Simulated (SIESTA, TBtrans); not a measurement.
## Green-function transport: 9 atomic layers of GaSb(001), Sb-terminated, between W(100) leads (relaxed at zero bias, lead layers held)

Aim: how much does the transmission of 9 atomic layers of GaSb(001), Sb-terminated, between W(100) leads (relaxed at zero bias, lead layers held) hang on the level of theory, and what does each level cost? The current runs along the third cell vector; the first and last atoms are layers of the leads.

Calculated with SIESTA 5.4.2 and TBtrans 5.4.2; PBE, numerical atomic orbitals (DZP), PseudoDojo norm-conserving files converted to PSML; other levels are named step by step, in the first sound run; inputs show where later runs differ.

### 1. The structure

The cell holds 35 atoms: 26 W, 5 Sb and 4 Ga. Cell: a = 4.497 Å, b = 4.497 Å, c = 35.507 Å, α = 90.0°, β = 90.0°, γ = 90.0°. Regions: left electrode layer, 8 atoms (8 W); scattering region, 19 atoms (10 W, 5 Sb and 4 Ga); right electrode layer, 8 atoms (8 W). The structure's axis is c.

### 2. Relaxing the channel

The cell was put together by a script, and a conductance hangs on how the channel binds, so the channel relaxes first, in a cell of fixed length. The input lists the atoms that are held; the electrode layers are among them, since they must match the electrode run.

RELAX.fdf reads:

```
SystemLabel RELAX
NumberOfAtoms 35
NumberOfSpecies 3
%block ChemicalSpeciesLabel
  1 74 W
  2 51 Sb
  3 31 Ga
%endblock ChemicalSpeciesLabel
LatticeConstant 1.0 Ang
%block LatticeVectors
  4.497199 0.000000 0.000000
  0.000000 4.497199 0.000000
  0.000000 0.000000 35.506821
%endblock LatticeVectors
AtomicCoordinatesFormat Ang
%block AtomicCoordinatesAndAtomicSpecies
  0.000000 0.000000 0.795000 1
  2.248600 2.248600 0.795000 1
  2.248600 0.000000 2.385000 1
  0.000000 2.248600 2.385000 1
  0.000000 0.000000 3.975000 1
  2.248600 2.248600 3.975000 1
  2.248600 0.000000 5.565000 1
  0.000000 2.248600 5.565000 1
  0.000000 0.000000 7.155000 1
  2.248600 2.248600 7.155000 1
  2.248600 0.000000 8.745000 1
  0.000000 2.248600 8.745000 1
  0.000000 0.000000 10.864410 2
  2.248600 0.000000 12.387910 3
  2.248600 2.248600 13.911410 2
  0.000000 2.248600 15.434910 3
  0.000000 0.000000 16.958410 2
  2.248600 0.000000 18.481910 3
  2.248600 2.248600 20.005410 2
  0.000000 2.248600 21.528910 3
  0.000000 0.000000 23.052410 2
  2.248600 0.000000 25.171821 1
  0.000000 2.248600 25.171821 1
  0.000000 0.000000 26.761821 1
  2.248600 2.248600 26.761821 1
  2.248600 0.000000 28.351821 1
  0.000000 2.248600 28.351821 1
  0.000000 0.000000 29.941821 1
  2.248600 2.248600 29.941821 1
  2.248600 0.000000 31.531821 1
  0.000000 2.248600 31.531821 1
  0.000000 0.000000 33.121821 1
  2.248600 2.248600 33.121821 1
  2.248600 0.000000 34.711821 1
  0.000000 2.248600 34.711821 1
%endblock AtomicCoordinatesAndAtomicSpecies
XC.Functional GGA
XC.Authors PBE
PAO.BasisSize DZP
PAO.EnergyShift 0.01 Ry
PAO.SplitNorm 0.15
Mesh.Cutoff 200 Ry
ElectronicTemperature 1200 K
Spin non-polarized
MaxSCFIterations 100
SCF.MustConverge false
SCF.DM.Tolerance 0.001
SCF.H.Tolerance 0.01 eV
SCF.Mixer.Method Pulay
SCF.Mixer.Weight 0.1
SCF.Mixer.History 8
WriteMullikenPop 1
%block kgrid.MonkhorstPack
  3 0 0 0.0
  0 3 0 0.0
  0 0 1 0.0
%endblock kgrid.MonkhorstPack
MD.TypeOfRun Broyden
MD.Steps 14
MD.MaxForceTol 0.1 eV/Ang
MD.MaxDispl 0.15 Ang
Geometry.Must.Converge false
WriteForces true
WriteMDXmol true
%block Geometry.Constraints
  atom [1 -- 8]
  atom [28 -- 35]
%endblock Geometry.Constraints
```

Started as:

```
OMP_NUM_THREADS=1 mpirun -n 4 siesta RELAX.fdf > relax.out
```

Output:

```text
[set-up: chosen lines alone; mixer, timer, moment and ruler lines and repeats of a warning are left out throughout]
                           *  WELCOME TO SIESTA  *
reinit: Reading from file RELAX.fdf
reinit: System Label: RELAX
Semicore shell(s) with  8 electrons included in the valence for W
Semicore shell(s) with 10 electrons included in the valence for Sb
Semicore shell(s) with 10 electrons included in the valence for Ga
%block PAO.Basis                 # Define Basis set
# WARNING: This information might be incomplete!
W                     5                    # Species label, number of l-shells
 n=5   0   1                         # n, l, Nzeta
   2.777
   1.000
 n=6   0   2                         # n, l, Nzeta
   6.681      4.937
   1.000      1.000
 n=5   1   1                         # n, l, Nzeta
   3.293
   1.000
 n=6   1   1                         # n, l, Nzeta
   6.681
   1.000
 n=5   2   2                         # n, l, Nzeta
   5.647      3.913
   1.000      1.000
Sb                    4                    # Species label, number of l-shells
 n=5   0   2                         # n, l, Nzeta
   5.307      3.824
   1.000      1.000
 n=5   1   2                         # n, l, Nzeta
   6.817      4.987
   1.000      1.000
 n=4   2   1                         # n, l, Nzeta
   3.101
   1.000
 n=5   2   1                         # n, l, Nzeta
   6.817
   1.000
Ga                    4                    # Species label, number of l-shells
 n=4   0   2                         # n, l, Nzeta
   5.761      4.135
   1.000      1.000
 n=4   1   2                         # n, l, Nzeta
   7.969      5.866
   1.000      1.000
 n=3   2   1                         # n, l, Nzeta
   3.094
   1.000
 n=4   2   1                         # n, l, Nzeta
   7.969
   1.000
%endblock PAO.Basis
siesta: System type = bulk
initatomlists: Number of atoms, orbitals, and projectors:     35   656   994
redata: Spin configuration                          = none
redata: Mesh Cutoff                                 =   200.0000 Ry
redata: Max. number of SCF Iter                     =      100
Total number of electrons:   491.000000
siesta: k-grid: Number of k-points = 5
  [ 1 -- 8 ]
  [ 28 -- 35 ]
                        Begin Broyden opt. move =      0
Attempting to read DM from file... Failed...
InitMesh: MESH = 40 x 40 x 320 = 512000
InitMesh: Mesh cutoff (required, used) =   200.000   218.644 Ry
[...]
iscf     Eharris(eV)        E_KS(eV)     FreeEng(eV)     dDmax    Ef(eV) dHmax(eV)
   scf:    1   -73858.433561   -74180.878239   -74181.522697  1.059106 -2.420255 63.647409
   scf:    2     -602.458607   -50747.031164   -50748.042252  2.959096 -4.293756948.277969
   scf:    3   -70518.581257   -74115.357006   -74115.896764  3.055418 -2.926598 87.010774
   scf:    4   -74373.049759   -74291.029336   -74291.500780  0.169439 -2.758657 34.756287
   scf:    5   -74327.546897   -74314.170224   -74314.740654  0.086693 -2.798214 17.566342
   scf:    6   -74313.534316   -74319.816302   -74320.492184  0.114407 -2.947973 12.164727
   scf:    7   -74319.157222   -74320.334427   -74321.011623  0.025171 -2.962563 10.486943
   scf:    8   -74319.378460   -74324.529745   -74325.133232  0.127467 -3.342429  5.362435
   scf:    9   -74322.727526   -74325.599519   -74326.277699  0.063061 -3.313373  5.304058
   scf:   10   -74324.956641   -74325.355491   -74326.044672  0.013635 -3.308494  5.938889
   scf:   11   -74326.815487   -74326.243794   -74326.918771  0.009375 -3.308266  2.635250
   scf:   12   -74326.580740   -74326.444013   -74327.110034  0.006696 -3.325233  1.787887
[... 129 or more further cycles, with the geometry moves between them ...]
   scf:    1   -74302.766358   -74319.315459   -74320.005789  0.047502 -3.282404 16.739391
   scf:    2   277361.443393    42553.835221    42553.261920  3.554482 -2.033195**********
   scf:    3   -76479.523915   -74315.681897   -74316.214006  3.553835 -3.407140 17.063792
   scf:    4   -74324.323217   -74325.734903   -74326.326650  0.060178 -3.324457  9.491999
   scf:    5   -74327.326630   -74327.467741   -74328.062423  0.021202 -3.321151  1.908664
   scf:    6   -74327.594364   -74327.582628   -74328.184995  0.010098 -3.312268  0.894990
   scf:    7   -74327.607634   -74327.598314   -74328.202421  0.002382 -3.308729  0.687754
   scf:    8   -74327.608390   -74327.604263   -74328.209265  0.001015 -3.306445  0.517307
   scf:    9   -74327.610733   -74327.610965   -74328.216497  0.001401 -3.301939  0.064605
   scf:   10   -74327.611201   -74327.611344   -74328.216466  0.000346 -3.301587  0.097223
   scf:   11   -74327.611311   -74327.611464   -74328.216708  0.000306 -3.302239  0.011817
   scf:   12   -74327.611553   -74327.611512   -74328.216718  0.000112 -3.302263  0.004069
SCF Convergence by DM+H criterion
max |DM_out - DM_in|         :     0.0001119525
max |H_out - H_in|      (eV) :     0.0040692641
SCF cycle converged after 12 iterations
[...]
siesta: E_KS(eV) =           -74327.6115
[...]
Max    0.095627    constrained
[...]
outcoor: Relaxed atomic coordinates (Ang):
[...]
siesta: Final energy (eV):
siesta:  Band Struct. =  -14185.345161
siesta:       Kinetic =   28371.311367
siesta:       Hartree =   90587.327259
siesta:         Edftu =       0.000000
siesta:       Eso     =       0.000000
siesta:    Ext. field =       0.000000
siesta:         Exch. =  -15989.582129
siesta:         Corr. =   -1087.132689
siesta:     Bulk bias =       0.000000
siesta:   Exch.-corr. =  -17076.714818
siesta:  Ion-electron = -212327.975331
siesta:       Ion-ion =   36118.440010
siesta:       Ekinion =       0.000000
siesta: D3 dispersion =       0.000000
siesta:         Total =  -74327.611512
siesta:         Fermi =      -3.302263
[...]
WARNING: BASIS_ENTHALPY and BASIS_HARRIS_ENTHALPY files are deprecated. They will be removed in future releases.
[...]
Job completed
Job completed
```

Wall time 10 min (4 MPI ranks of Arm Neoverse V1, shared host); peak memory 1.2 GiB.

Relaxation path:

```csv
step,energy less that of the first step (eV)
1,0.0000
2,-0.2445
3,-0.7571
4,-0.9271
5,-0.9554
6,-1.0170
7,-1.0221
8,-1.0501
9,-1.0500
```

The atoms that moved most (Å):

```csv
atom,dx,dy,dz,length
Sb13,0.000,0.000,-0.417,0.417
Sb21,0.000,0.000,0.408,0.408
Ga14,0.000,0.000,-0.077,0.077
Ga20,0.000,0.000,0.075,0.075
W22,0.000,0.000,0.067,0.067
W12,0.000,0.000,-0.066,0.066
W25,0.000,0.000,-0.052,0.052
W10,0.000,0.000,0.051,0.051
```

The relaxed structure:

```xyz
35
Lattice="4.4972 0.0000 0.0000 0.0000 4.4972 0.0000 0.0000 0.0000 35.5068" Properties=species:S:1:pos:R:3 pbc="T T T"
W     0.0000    0.0000    0.7950
W     2.2486    2.2486    0.7950
W     2.2486    0.0000    2.3850
W     0.0000    2.2486    2.3850
W     0.0000    0.0000    3.9750
W     2.2486    2.2486    3.9750
W     2.2486    0.0000    5.5650
W     0.0000    2.2486    5.5650
W     0.0000    0.0000    7.1503
W     2.2486    2.2486    7.2064
W     2.2486    0.0000    8.6968
W     0.0000    2.2486    8.6788
Sb    0.0000    0.0000   10.4477
Ga    2.2486    0.0000   12.3108
Sb    2.2486    2.2486   13.8612
Ga    0.0000    2.2486   15.4318
Sb    0.0000    0.0000   16.9583
Ga    2.2486    0.0000   18.4844
Sb    2.2486    2.2486   20.0548
Ga    0.0000    2.2486   21.6037
Sb    0.0000    0.0000   23.4609
W     2.2486    0.0000   25.2385
W     0.0000    2.2486   25.2206
W     0.0000    0.0000   26.7691
W     2.2486    2.2486   26.7103
W     2.2486    0.0000   28.3612
W     0.0000    2.2486   28.3632
W     0.0000    0.0000   29.9418
W     2.2486    2.2486   29.9418
W     2.2486    0.0000   31.5318
W     0.0000    2.2486   31.5318
W     0.0000    0.0000   33.1218
W     2.2486    2.2486   33.1218
W     2.2486    0.0000   34.7118
W     0.0000    2.2486   34.7118
```

This step gave:

| Quantity | Value |
| --- | --- |
| free energy | -74328.2167 eV |
| Fermi energy | -3.302 eV |
| orbitals | 656 |
| largest force component on a free atom | 0.09563 eV/Å |
| geometry steps | 10 |

The path lists 9 of the run's 10 geometries; the energy of the last one is missing from the table. From the first geometry to the last the energy changes by -1.06 eV.

### 3. The electrode

This step: PBE, numerical atomic orbitals (DZP), PseudoDojo norm-conserving files converted to PSML; periodic bulk run (SIESTA 5.4.2).

System of this step: principal layer of the lead. The cell holds 8 atoms: 8 W. Cell: a = 4.497 Å, b = 4.497 Å, c = 6.360 Å, α = 90.0°, β = 90.0°, γ = 90.0°. The structure's axis is c.

First the electrode alone: a periodic run of one principal layer, saved for the self-energies. Its Fermi level is the reference for all that follows.

ELEC.fdf reads:

```
SystemLabel ELEC
NumberOfAtoms 8
NumberOfSpecies 3
%block ChemicalSpeciesLabel
  1 74 W
  2 51 Sb
  3 31 Ga
%endblock ChemicalSpeciesLabel
LatticeConstant 1.0 Ang
%block LatticeVectors
  4.497199 0.000000 0.000000
  0.000000 4.497199 0.000000
  0.000000 0.000000 6.360000
%endblock LatticeVectors
AtomicCoordinatesFormat Ang
%block AtomicCoordinatesAndAtomicSpecies
  0.000000 0.000000 0.795000 1
  2.248600 2.248600 0.795000 1
  2.248600 0.000000 2.385000 1
  0.000000 2.248600 2.385000 1
  0.000000 0.000000 3.975000 1
  2.248600 2.248600 3.975000 1
  2.248600 0.000000 5.565000 1
  0.000000 2.248600 5.565000 1
%endblock AtomicCoordinatesAndAtomicSpecies
XC.Functional GGA
XC.Authors PBE
PAO.BasisSize DZP
PAO.EnergyShift 0.01 Ry
PAO.SplitNorm 0.15
Mesh.Cutoff 300 Ry
ElectronicTemperature 300 K
Spin non-polarized
MaxSCFIterations 200
SCF.MustConverge true
SCF.DM.Tolerance 0.0001
SCF.H.Tolerance 0.001 eV
SCF.Mixer.Method Pulay
SCF.Mixer.Weight 0.05
SCF.Mixer.History 10
WriteMullikenPop 1
%block kgrid.MonkhorstPack
  6 0 0 0.0
  0 6 0 0.0
  0 0 16 0.0
%endblock kgrid.MonkhorstPack
Diag.ParallelOverK true
TS.HS.Save true
TS.DE.Save true
```

Started as:

```
OMP_NUM_THREADS=1 mpirun -n 4 siesta ELEC.fdf > periodic.lead.out
```

Output:

```text
[set-up: chosen lines alone; mixer, timer, moment and ruler lines and repeats of a warning are left out throughout]
                           *  WELCOME TO SIESTA  *
reinit: Reading from file ELEC.fdf
reinit: System Label: ELEC
Semicore shell(s) with  8 electrons included in the valence for W
Semicore shell(s) with 10 electrons included in the valence for Sb
Semicore shell(s) with 10 electrons included in the valence for Ga
%block PAO.Basis                 # Define Basis set
# WARNING: This information might be incomplete!
W                     5                    # Species label, number of l-shells
 n=5   0   1                         # n, l, Nzeta
   2.777
   1.000
 n=6   0   2                         # n, l, Nzeta
   6.681      4.937
   1.000      1.000
 n=5   1   1                         # n, l, Nzeta
   3.293
   1.000
 n=6   1   1                         # n, l, Nzeta
   6.681
   1.000
 n=5   2   2                         # n, l, Nzeta
   5.647      3.913
   1.000      1.000
Sb                    4                    # Species label, number of l-shells
 n=5   0   2                         # n, l, Nzeta
   5.307      3.824
   1.000      1.000
 n=5   1   2                         # n, l, Nzeta
   6.817      4.987
   1.000      1.000
 n=4   2   1                         # n, l, Nzeta
   3.101
   1.000
 n=5   2   1                         # n, l, Nzeta
   6.817
   1.000
Ga                    4                    # Species label, number of l-shells
 n=4   0   2                         # n, l, Nzeta
   5.761      4.135
   1.000      1.000
 n=4   1   2                         # n, l, Nzeta
   7.969      5.866
   1.000      1.000
 n=3   2   1                         # n, l, Nzeta
   3.094
   1.000
 n=4   2   1                         # n, l, Nzeta
   7.969
   1.000
%endblock PAO.Basis
siesta: System type = bulk
initatomlists: Number of atoms, orbitals, and projectors:      8   152   256
redata: Spin configuration                          = none
redata: Mesh Cutoff                                 =   300.0000 Ry
redata: Max. number of SCF Iter                     =      200
Total number of electrons:   112.000000
siesta: k-grid: Number of k-points = 312
Attempting to read DM from file... Failed...
InitMesh: MESH = 48 x 48 x 72 = 165888
InitMesh: Mesh cutoff (required, used) =   300.000   314.848 Ry
[...]
iscf     Eharris(eV)        E_KS(eV)     FreeEng(eV)     dDmax    Ef(eV) dHmax(eV)
   scf:    1   -16476.007935   -16500.896190   -16500.900417  1.044238 -1.955937  5.315237
   scf:    2   -16502.315312   -16501.611034   -16501.615949  0.023557 -2.026431  4.903682
   scf:    3   -16508.234701   -16505.693063   -16505.698401  0.251295 -2.965513  0.025599
   scf:    4   -16505.693938   -16505.694057   -16505.699251  0.006399 -2.942671  0.096520
   scf:    5   -16505.695919   -16505.695063   -16505.700224  0.009257 -2.963990  0.009950
   scf:    6   -16505.695061   -16505.695062   -16505.700224  0.000090 -2.963917  0.010441
   scf:    7   -16505.695079   -16505.695072   -16505.700236  0.000881 -2.967606  0.000272
   scf:    8   -16505.695072   -16505.695072   -16505.700236  0.000012 -2.967636  0.000286
SCF Convergence by DM+H criterion
max |DM_out - DM_in|         :     0.0000118398
max |H_out - H_in|      (eV) :     0.0002859926
SCF cycle converged after 8 iterations
[...]
siesta: E_KS(eV) =           -16505.6951
[...]
Max    0.000010    constrained
[...]
siesta: Final energy (eV):
siesta:  Band Struct. =   -3528.795237
siesta:       Kinetic =    4407.128239
siesta:       Hartree =    1755.997812
siesta:         Edftu =       0.000000
siesta:       Eso     =       0.000000
siesta:    Ext. field =       0.000000
siesta:         Exch. =   -3359.630577
siesta:         Corr. =    -244.122863
siesta:     Bulk bias =       0.000000
siesta:   Exch.-corr. =   -3603.753441
siesta:  Ion-electron =   -8968.700015
siesta:       Ion-ion =  -10096.367668
siesta:       Ekinion =       0.000000
siesta: D3 dispersion =       0.000000
siesta:         Total =  -16505.695072
siesta:         Fermi =      -2.967636
[...]
WARNING: BASIS_ENTHALPY and BASIS_HARRIS_ENTHALPY files are deprecated. They will be removed in future releases.
[...]
Mulliken Atomic Populations:
Atom #   charge [q] valence [e]  Species
     1    -0.000000   14.000000  W
     2     0.000001   13.999999  W
     3    -0.000000   14.000000  W
     4    -0.000000   14.000000  W
     5    -0.000000   14.000000  W
     6     0.000001   13.999999  W
     7    -0.000000   14.000000  W
     8    -0.000000   14.000000  W
--------------------
 Total     0.000000
[...]
Job completed
Job completed
```

It took 26 s on 4 MPI ranks; peak memory 0.88 GiB.

Numbers from this step:

| Quantity | Value |
| --- | --- |
| free energy | -16505.7002 eV |
| Fermi energy | -2.968 eV |
| orbitals | 152 |
| largest coupling past the next principal layer | 0 eV |

SIESTA lists orbital radii in bohr. The longest on the lead's atoms, 6.68 bohr, is 3.54 Å, so two such orbitals overlap up to 7.07 Å; the nearest atoms of layers two apart are 8.26 Å apart. The projectors of the pseudopotentials let the Hamiltonian reach a little farther than the overlap.

A principal layer may touch only the next one. The stored Hamiltonian has no element past the next layer.

(Part 1 of 3 ends here.)

[Logs are printed without paths, hosts, clocks, repeated set-up lines and the standing remarks that a program may print on its own settings, such as how far it seeks lower states.]

[Hosts, paths, dates, database ids (printed as entryN), source tags and the programs' standing remarks are cut or masked in the printed files.]

[The hand estimate by Mott's formula is printed only where it lies within 25 % of the full integral.]
